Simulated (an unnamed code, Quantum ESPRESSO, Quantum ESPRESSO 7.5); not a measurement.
# Screening and band shifts of honeycomb GeS, 2 layers, AA stacking

Wanted: polarisability and gap of honeycomb GeS, 2 layers, AA stacking against a perpendicular field.

Program: Quantum ESPRESSO 7.5. Level of theory: plane-wave DFT, RPBE, GBRV ultrasoft pseudopotentials made under PBE (geometry and cross-check by the unnamed code with PAW datasets; geometry under PBE-D3(BJ)). Results are calculated unless marked as measured.

### Step 1. Set-up

The cell holds 4 atoms: 2 S and 2 Ge. Cell: a = 3.490 Å, b = 3.490 Å, c = 23.020 Å, α = 90.0°, β = 90.0°, γ = 120.0°. It derives from GeS. Vacuum lies along c.

This sheet is a model structure: its symmetry is held, and its stability is not tested here.

### Step 2. Geometry from the unnamed code

A relaxation in the unnamed code fixes the structure of this slab for the runs on it.

The input, input.yaml:

```yaml
crystal:
  lattice:
    - [3.49, 0.0, 0.0]
    - [-1.745, 3.0224286592, 0.0]
    - [0.0, 0.0, 23.02]
  atoms:
    - { symbol: S, position: [0.6666666667, 0.3333333333, 0.3692441355] }
    - { symbol: Ge, position: [0.3333333333, 0.6666666667, 0.4283231972] }
    - { symbol: S, position: [0.6666666667, 0.3333333333, 0.5716768028] }
    - { symbol: Ge, position: [0.3333333333, 0.6666666667, 0.6307558645] }
kpoints:
  mp_grid: { grid: [12, 12, 1] }
hamiltonian:
  xc: pbe
  dispersion: d3bj
scf:
  occupations: { method: fermi_dirac, width: 0.05 }
  convergence: { dr2_threshold: 1.0e-08 }
efield:
  axis: 3
  dipole_correction: true
  ramp_position: 0.97
  ramp_width: 0.04
relax:
  f_tol: 0.01
  cell: { fix: [c, alpha, beta] }
output:
  write_potential: true
  write_density: true
  volumetric_format: npy
```

The run is started by

```
dft run input.yaml --threads 4 --pin off --max-ram 8192MiB --backend cpu --events-out ev --progress --plain --runs-dir out
```

Numbers of over 12 decimals in the logs are rounded to 6 here.

Log:

```text
Warning: relax.cell: scf.convergence.dr2_threshold = 1e-8 eV is looser than the 4e-10 eV advised for a relaxation that steers and ends on the stress (1e-10 eV for each atom of the cell: 4). What an SCF threshold leaves in a stress goes as its square root, and in the free energy as the threshold itself, and one threshold admits the most on a small cell: [figures from the program's tests cut] Set scf.convergence.dr2_threshold to 4e-10 eV or tighter. The threshold is an SCF's pass mark: one that does not reach it within its budget of iterations ends unconverged, or closes short of it on a stop that the run arms, and scf.convergence.dr2_threshold's page says what that costs each kind of run
Engine: dft, aarch64-unknown-linux-gnu
Pseudopotentials: kind: paw
Pseudopotential: S, paw, valence charge 6, recommended cutoff 420 eV (normal), S.paw
Pseudopotential: Ge, paw, valence charge 14, recommended cutoff 420 eV (normal), Ge.paw
Functional definition: PBE
  parameter kappa = 0.804
  parameter beta = 0.066725
  exchange = pbe_x(kappa = kappa, mu = beta*pi^2/3)
  correlation = pbe_c(beta = beta)
Crystal: 4 atoms, lattice volume = 242.821 Å³
Basis set: ecut = 420 eV, 4715 PW (Γ), exchange–correlation on 48×48×320 points (8 copies of the dense FFT grid, shifted against one another)
Bands: 24, of which v1, the nominal top of the filled ones, is band 20 counted from 1 (19 counted from 0)
Symmetry: 6 space group operations
Space group: P3m1 (ITA 156), of the structure as read, at distance tolerance 6.2e-5 Å
k-points: 19 of 144 (time reversal used)
Non-local potential: S, projectors of the file, l = 0: 2, l = 1: 2, l = 2: 2
Non-local potential: Ge, projectors of the file, l = 0: 2, l = 1: 2, l = 2: 3, l = 3: 1
PAW form: soft (Blöchl's): semilocal exchange-correlation on the pseudo side does not see the compensation charge
PAW one-centre angular grid: S, 110 points (default); XC on 64 Gauss nodes
PAW one-centre angular grid: Ge, 590 points (default); XC on 64 Gauss nodes
Initial density: superposition of atomic densities (neutral atoms: chi_scale 0, normalization atom), corrected by the library's trained network
Initial wavefunctions: pseudopotential atomic-orbital guess
Functional: x = pbe(κ = 0.804, μ = 0.219515), c = pbe(β = 0.066725)
SCF iter   1: F=—  HF=-10395.846941 eV  |F-HF|=—  |Δ(HF+E_count)|=         —  Δρ=1.85e-3  dr2=2.64e-2  ethr=1.77e-3  p=0.106 e·Å  D=7.89e-2 V/Å  ΔV_dip=-1.82 eV  dr2_dipole=2.20e-3  V_vac-E_F(+/−)=3.89/5.71 eV  ⟨swp⟩=8.0  Hψ=2344  notcnv=0
efield: sawtooth ramp at fractional position 0.9700 (set: `efield.ramp_position`, or a place that a band, a saddle search or an elastic batch's reference lends), width 0.0400; the density the first Hamiltonian is built on has a dipole p = 0.106 e·Å; the dipole correction subtracts the counter field D = 7.89e-2 V/Å, which shifts the + side's vacuum level by -1.82 eV against the − side's; the planar-averaged density in the ramp window peaks in size at 4.3e-5 e/Å³
preconditioner: auto → none  [insulator: Δε(μ)=1.534 eV  Ē_g=8.662 eV  σ=0.050 eV  W_gap=1.00  n_scr=14 (ndim 8)  ℏωp=10.7 eV  f_vac=0.581  D(μ)=0.00/eV (n_scr^D=0)  ε∞_Penn≈2.5]
SCF iter   2: F=—  HF=-10395.850708 eV  |F-HF|=—  |Δ(HF+E_count)|=   3.77e-3  Δρ=1.95e-3  dr2=5.48e-2  ethr=6.59e-5  p=0.067 e·Å  D=5.03e-2 V/Å  ΔV_dip=-1.16 eV  dr2_dipole=1.88e-2  V_vac-E_F(+/−)=4.26/5.42 eV  ⟨swp⟩=3.6  Hψ=1072  notcnv=0
SCF iter   3: F=—  HF=-10395.846222 eV  |F-HF|=—  |Δ(HF+E_count)|=   4.49e-3  Δρ=1.11e-3  dr2=2.51e-2  ethr=6.59e-5  p=0.116 e·Å  D=8.62e-2 V/Å  ΔV_dip=-1.98 eV  dr2_dipole=1.20e-2  V_vac-E_F(+/−)=3.87/5.85 eV  ⟨swp⟩=3.3  Hψ=910  notcnv=0
SCF iter   4: F=—  HF=-10395.842457 eV  |F-HF|=—  |Δ(HF+E_count)|=   3.76e-3  Δρ=4.66e-4  dr2=2.79e-3  ethr=6.28e-5  p=0.099 e·Å  D=7.37e-2 V/Å  ΔV_dip=-1.70 eV  dr2_dipole=1.35e-3  V_vac-E_F(+/−)=4.00/5.69 eV  ⟨swp⟩=1.5  Hψ=594  notcnv=0
SCF iter   5: F=—  HF=-10395.842386 eV  |F-HF|=—  |Δ(HF+E_count)|=   7.11e-5  Δρ=2.10e-4  dr2=8.39e-4  ethr=6.98e-6  p=0.091 e·Å  D=6.76e-2 V/Å  ΔV_dip=-1.56 eV  dr2_dipole=7.26e-5  V_vac-E_F(+/−)=4.03/5.59 eV  ⟨swp⟩=2.0  Hψ=537  notcnv=0
SCF iter   6: F=—  HF=-10395.842302 eV  |F-HF|=—  |Δ(HF+E_count)|=   8.46e-5  Δρ=6.96e-5  dr2=2.69e-5  ethr=2.10e-6  p=0.089 e·Å  D=6.60e-2 V/Å  ΔV_dip=-1.52 eV  dr2_dipole=9.30e-7  V_vac-E_F(+/−)=4.07/5.59 eV  ⟨swp⟩=2.0  Hψ=536  notcnv=0
SCF iter   7: F=—  HF=-10395.842219 eV  |F-HF|=—  |Δ(HF+E_count)|=   8.24e-5  Δρ=2.80e-5  dr2=1.64e-6  ethr=6.72e-8  p=0.088 e·Å  D=6.57e-2 V/Å  ΔV_dip=-1.51 eV  dr2_dipole=1.45e-8  V_vac-E_F(+/−)=4.07/5.58 eV  ⟨swp⟩=2.0  Hψ=586  notcnv=0
SCF iter   8: F=—  HF=-10395.842237 eV  |F-HF|=—  |Δ(HF+E_count)|=   1.80e-5  Δρ=6.63e-6  dr2=1.15e-7  ethr=4.11e-9  p=0.088 e·Å  D=6.56e-2 V/Å  ΔV_dip=-1.51 eV  dr2_dipole=2.95e-11  V_vac-E_F(+/−)=4.07/5.58 eV  ⟨swp⟩=2.2  Hψ=657  notcnv=0
SCF iter   9: F=-10395.842238 eV  HF=-10395.842237 eV  |F-HF|=1.48e-8  |Δ(HF+E_count)|=   1.44e-7  Δρ=1.72e-6  dr2=8.77e-9  ethr=2.50e-11  p=0.088 e·Å  D=6.56e-2 V/Å  ΔV_dip=-1.51 eV  dr2_dipole=3.10e-11  V_vac-E_F(+/−)=4.07/5.58 eV  ⟨swp⟩=7.5  Hψ=3230  notcnv=0
SCF 1 converged in 9 iterations: F = -10395.842238 eV  dr2 = 8.77e-9
  greatest PAW one-centre occupation: 0.998 electrons in one spin orbital (limit 2), on the Ge atom at site 1 (counted from 0), in its partial waves of l = 2
relax step   1: F+E_penalty+E_count = -10395.84223751 eV  Δ(F+E_penalty+E_count) = +0.000e0 eV  max|allowed force component| = 4.992e-2 eV/Å  Δτ_max = 0.0000 Å  P = -0.204 GPa  Ω = 242.821 Å³  fix = [c, alpha, beta]  reactions: c -0.189 GPa  (9 SCF iters, accepted)
Crystal: 4 atoms, lattice volume = 240.756 Å³
Basis set: ecut = 420 eV, 4679 PW (Γ), exchange–correlation on 48×48×320 points (8 copies of the dense FFT grid, shifted against one another)
Initial density: handed on by an earlier stage of this run
Initial wavefunctions: those handed on with the density
iter 1 solved again at ethr=2.06e-4 eV; its pass at ethr=3.10e-3 eV (dr2=8.24e-2 eV) is discarded
SCF iter   1: F=—  HF=-10395.839057 eV  |F-HF|=—  |Δ(HF+E_count)|=         —  Δρ=7.77e-3  dr2=8.20e-2  ethr=2.06e-4  p=0.087 e·Å  D=6.56e-2 V/Å  ΔV_dip=-1.51 eV  dr2_dipole=1.11e-4  V_vac-E_F(+/−)=4.01/5.51 eV  ⟨swp⟩=1.6  Hψ=2747  notcnv=0
[...]
SCF iter   7: F=—  HF=-10395.847003 eV  |F-HF|=—  |Δ(HF+E_count)|=   9.31e-5  Δρ=2.92e-5  dr2=1.73e-6  ethr=7.79e-8  p=0.086 e·Å  D=6.47e-2 V/Å  ΔV_dip=-1.49 eV  dr2_dipole=1.32e-8  V_vac-E_F(+/−)=4.06/5.55 eV  ⟨swp⟩=2.0  Hψ=634  notcnv=0
SCF iter   8: F=—  HF=-10395.847019 eV  |F-HF|=—  |Δ(HF+E_count)|=   1.60e-5  Δρ=7.16e-6  dr2=6.77e-8  ethr=4.33e-9  p=0.086 e·Å  D=6.47e-2 V/Å  ΔV_dip=-1.49 eV  dr2_dipole=4.05e-10  V_vac-E_F(+/−)=4.06/5.55 eV  ⟨swp⟩=2.0  Hψ=619  notcnv=0
SCF iter   9: F=-10395.847019 eV  HF=-10395.847019 eV  |F-HF|=4.05e-9  |Δ(HF+E_count)|=   4.88e-8  Δρ=2.03e-6  dr2=6.13e-9  ethr=2.50e-11  p=0.086 e·Å  D=6.47e-2 V/Å  ΔV_dip=-1.49 eV  dr2_dipole=1.04e-10  V_vac-E_F(+/−)=4.06/5.55 eV  ⟨swp⟩=7.0  Hψ=3233  notcnv=0
SCF 3 converged in 9 iterations: F = -10395.847019 eV  dr2 = 6.13e-9
relax step   3: F+E_penalty+E_count = -10395.84701903 eV  Δ(F+E_penalty+E_count) = -4.782e-3 eV  max|allowed force component| = 1.733e-2 eV/Å  Δτ_max = 0.0576 Å  P = -0.038 GPa  Ω = 241.789 Å³  energy of the carried Pulay correction = +4.268e-5 eV  fix = [c, alpha, beta]  reactions: c -0.056 GPa  (9 SCF iters, accepted)
[...]
relax step   4: F+E_penalty+E_count = -10395.84755273 eV  Δ(F+E_penalty+E_count) = -5.337e-4 eV  max|allowed force component| = 2.102e-2 eV/Å  Δτ_max = 0.0243 Å  P = +0.003 GPa  Ω = 241.632 Å³  energy of the carried Pulay correction = +4.917e-5 eV  fix = [c, alpha, beta]  reactions: c -0.014 GPa  (8 SCF iters, accepted)
[...]
relax step   5: F+E_penalty+E_count = -10395.84761038 eV  Δ(F+E_penalty+E_count) = -5.765e-5 eV  max|allowed force component| = 1.617e-3 eV/Å  Δτ_max = 0.0078 Å  P = +0.003 GPa  Ω = 241.760 Å³  energy of the carried Pulay correction = +4.387e-5 eV  fix = [c, alpha, beta]  reactions: c -0.002 GPa  (8 SCF iters, accepted)
Initial wavefunctions: pseudopotential atomic-orbital guess (no wavefunctions were taken with the density)
iter 1 solved again at ethr=1.72e-7 eV; its pass at ethr=3.10e-3 eV (dr2=6.89e-5 eV) is discarded
SCF iter   1: F=—  HF=-10395.847633 eV  |F-HF|=—  |Δ(HF+E_count)|=         —  Δρ=1.85e-6  dr2=4.60e-9  ethr=1.72e-7  p=0.087 e·Å  D=6.49e-2 V/Å  ΔV_dip=-1.49 eV  dr2_dipole=6.87e-10  V_vac-E_F(+/−)=4.05/5.54 eV  ⟨swp⟩=4.7  Hψ=3953  notcnv=0
efield: sawtooth ramp at fractional position 0.9700 (set: `efield.ramp_position`, or a place that a band, a saddle search or an elastic batch's reference lends), width 0.0400; the density the first Hamiltonian is built on has a dipole p = 0.087 e·Å; the dipole correction subtracts the counter field D = 6.49e-2 V/Å, which shifts the + side's vacuum level by -1.49 eV against the − side's; the planar-averaged density in the ramp window peaks in size at 2.1e-5 e/Å³
eigensolver tolerance schedule: the retry pair's looser diagonalisation over-reported the residual by 14966.03 of it (diagonalisation noise at 4.95 of the residual, at the tolerance the schedule requests for it); recorded, not acted on — ethr = c·dr2/N_el stays at c = 1.0e-1
preconditioner: auto → none  [insulator: Δε(μ)=1.288 eV  Ē_g=8.685 eV  σ=0.050 eV  W_gap=1.00  n_scr=14 (ndim 8)  ℏωp=10.7 eV  f_vac=0.588  D(μ)=0.00/eV (n_scr^D=0)  ε∞_Penn≈2.5]
SCF iter   2: F=—  HF=-10395.847570 eV  |F-HF|=—  |Δ(HF+E_count)|=   6.21e-5  Δρ=1.60e-6  dr2=3.04e-8  ethr=1.15e-11  p=0.087 e·Å  D=6.49e-2 V/Å  ΔV_dip=-1.49 eV  dr2_dipole=1.07e-8  V_vac-E_F(+/−)=4.05/5.54 eV  ⟨swp⟩=12.9  Hψ=3721  notcnv=0
SCF iter   3: F=—  HF=-10395.847570 eV  |F-HF|=—  |Δ(HF+E_count)|=   1.04e-9  Δρ=1.34e-6  dr2=3.28e-8  ethr=1.15e-11  p=0.087 e·Å  D=6.49e-2 V/Å  ΔV_dip=-1.49 eV  dr2_dipole=1.41e-8  V_vac-E_F(+/−)=4.05/5.54 eV  ⟨swp⟩=2.7  Hψ=769  notcnv=0
SCF iter   4: F=-10395.847570 eV  HF=-10395.847570 eV  |F-HF|=2.26e-9  |Δ(HF+E_count)|=   4.56e-9  Δρ=5.16e-7  dr2=2.23e-9  ethr=1.15e-11  p=0.087 e·Å  D=6.49e-2 V/Å  ΔV_dip=-1.49 eV  dr2_dipole=3.92e-10  V_vac-E_F(+/−)=4.05/5.54 eV  ⟨swp⟩=6.1  Hψ=2660  notcnv=0
SCF 6 converged in 4 iterations: F = -10395.847570 eV  dr2 = 2.23e-9
relax step   6: F+E_penalty+E_count = -10395.84757039 eV  Δ(F+E_penalty+E_count) = +3.999e-5 eV  max|allowed force component| = 1.621e-3 eV/Å  Δτ_max = 0.0000 Å  P = +0.003 GPa  Ω = 241.760 Å³  fix = [c, alpha, beta]  reactions: c -0.002 GPa  stress off target by 4.91e-3 GPa on what of the cell is left free  SCF on the basis re-selected at this cell (its energy is not comparable with the rows above)  (4 SCF iters)
basis re-selected at this cell: Δ(F+E_penalty+E_count) = +3.999e-5 eV, ΔP = -0.000 GPa vs the last step (what re-selecting the basis moved, of the pressure what is left beyond the Pulay correction that the steps carried, after the strain that the cell walked since its last selection, with what the two solves' SCF thresholds leave and, on support functions, any second-order correction that the steps lacked; it is no m [...]
SCF converged after 4 iterations
Free energy (F): -10395.847570 eV
Harris-Foulkes:  -10395.847570 eV  (|F-HF|=2.26e-9)
Internal energy: -10395.847570 eV  (E = F + TS)
E sigma→0 (E₀):  -10395.847570 eV
Entropy (-TS):   -0.000001 eV (-0.000 meV/atom)
Fermi energy:    -0.412972 eV
Dipole field:    D = 0.064884 V/Å  (p = 0.086689 e·Å, saw-weighted, corrected)
Work function:   Φ+ = 4.0485 eV   Φ− = 5.5421 eV
Levels:          The Fermi level and band energies are counted from a zero that moves with the ramp; work functions are not
--- Per-component energies (eV) ---
  E_band       = -638.179592
  E_kinetic    = 430.909089
  E_local      = -27454.280141  (includes V_loc(G=0)·N_el)
  E_nonlocal   = 887.545137
  E_hartree    = 13210.469660
  E_xc         = -343.536801
  E_vxc        = -301.133915  (∫ρ·V_xc dr)
  E_paw        = -5232.247984  (= ΣΔE_a)
  E_vpaw       = -620.858690  (= ΣTr[D̂ρ^β])
  E_aug_tail   = 0.000659  (compensation charges beyond the density's cutoff)
  E_efield     = 0.002812  (sawtooth field / dipole correction)
  E_vefield    = -1.297848  (∫n·V_field dr)
  E_ewald      = 8106.218493
  E_disp       = -0.928493  (pairwise vdW)
  E_smearing   = -0.000001  (= −TS)
  E_closure    = -0.000000  (closes the sum)
  Σ components = -10395.847570   (vs F -10395.847570, Δ=0.00e0)
--- Forces (eV/Å), atoms counted from 1 ---
  atom   1  S     -0.00000000     0.00000000     0.00034371
  atom   2  Ge     0.00000000    -0.00000000    -0.00054524
  atom   3  S      0.00000000     0.00000000    -0.00143299
  atom   4  Ge     0.00000000    -0.00000000     0.00161713
  max |Σ_I F_I| component: 1.74e-5 eV/Å
--- Stress (GPa, compression-positive) ---
        0.004913      -0.000000      -0.000000
       -0.000000       0.004913       0.000000
       -0.000000       0.000000      -0.001803
  P = ⅓ Tr σ = 0.0027 GPa (0.027 kbar)
--- Band table (eV; the first three rows and the last of 19) ---
  k-point 0: bands = [... 16 lower, -2.5882, -1.7915, -1.7915, -1.2133, 0.8958, 2.0540, 3.0206, 3.0206]
  k-point 1: bands = [... 16 lower, -2.6784, -2.3958, -1.9167, -1.1113, 1.2423, 2.2996, 2.8788, 3.1409]
  k-point 2: bands = [... 16 lower, -3.0204, -2.5388, -2.2245, -1.0859, 1.2287, 2.1506, 2.8414, 3.3695]
  k-point 18: bands = [... 16 lower, -4.5460, -3.5473, -3.0780, -2.0376, 0.2600, 1.3774, 2.3664, 3.4637]
--- Relaxed structure (5 steps of the walk, 4 accepted, 1 SCFs on fresh bases) ---
  F+E_penalty+E_count = -10395.84757039 eV   max|allowed force component| = 1.621e-3 eV/Å   (the final SCF, on the basis selected at the relaxed cell)
  cell:  # Å, volume = 241.7603 Å³
    - [3.482367, -2.824961457348378e-19, 0]
    - [-1.741183, 3.015818, 0]
    - [0, 0, 23.02]
  atoms:
    - { symbol: S, position: [0.666667, 0.333333, 0.373036] }
    - { symbol: Ge, position: [0.333333, 0.666667, 0.432072] }
    - { symbol: S, position: [0.666667, 0.333333, 0.567878] }
    - { symbol: Ge, position: [0.333333, 0.666667, 0.627013] }
```

It took 15 s on 4 threads of Arm Neoverse V1, shared host; peak memory 0.53 GiB.

The steps of the relaxation:

```csv
step,energy less that of the first step (eV),largest force component (eV/Å),pressure (GPa),volume (Å³)
1,0.0000,0.0499,-0.20,242.82
2,0.0058,0.1531,0.21,240.76
3,-0.0048,0.0173,-0.04,241.79
4,-0.0053,0.0210,0.00,241.63
5,-0.0054,0.0016,0.00,241.76
6*,-0.0053,0.0016,0.00,241.76
```

Relaxation steps marked * repeat the geometry before them on a plane-wave basis chosen anew for their cell, so energy and pressure can jump there. Relaxation step 2 was tried and not accepted.

| cell as run | before | after | change |
| --- | --- | --- | --- |
| a (Å) | 3.490 | 3.482 | -0.2 % |
| b (Å) | 3.490 | 3.482 | -0.2 % |

The atoms that moved most (Å, along periodic axes as changes of fractional coordinates times the final cell, across vacuum about the mean position):

| atom | dx | dy | dz | length |
| --- | --- | --- | --- | --- |
| S3 | 0.000 | 0.000 | -0.087 | 0.087 |
| S1 | 0.000 | 0.000 | 0.087 | 0.087 |
| Ge2 | 0.000 | 0.000 | 0.086 | 0.086 |
| Ge4 | 0.000 | 0.000 | -0.086 | 0.086 |

Final coordinates:

```xyz
4
Lattice="3.4824 0.0000 0.0000 -1.7412 3.0158 0.0000 0.0000 0.0000 23.0200" Properties=species:S:1:pos:R:3
S     1.7412    1.0053    8.5873
Ge    0.0000    2.0105    9.9463
S     1.7412    1.0053   13.0725
Ge    0.0000    2.0105   14.4339
```

Numbers from this step:

- free energy: -10395.8476 eV
- Fermi energy: -0.4130 eV
- gap by band count: 1.288 eV
- symmetry operations: 6
- dipole along the normal: 0.08669 e·Å
- vacuum level at the upper face over a Fermi level inside the gap: 4.048 eV
- vacuum level at the lower face over a Fermi level inside the gap: 5.542 eV

(Part 1 of 6 ends here.)

[Logs are printed without paths, hosts, clocks, repeated set-up lines and the standing remarks that a program may print on its own settings, such as how far it seeks lower states.]

[Hosts, paths, dates, database ids (printed as entryN), source tags and the programs' standing remarks are cut or masked in the printed files.]

[Maps of the electrostatic potential energy from the unnamed code leave out the sawtooth potential of an applied field or a dipole correction, so their vacuum need not be flat; planar profiles and work functions include it.]
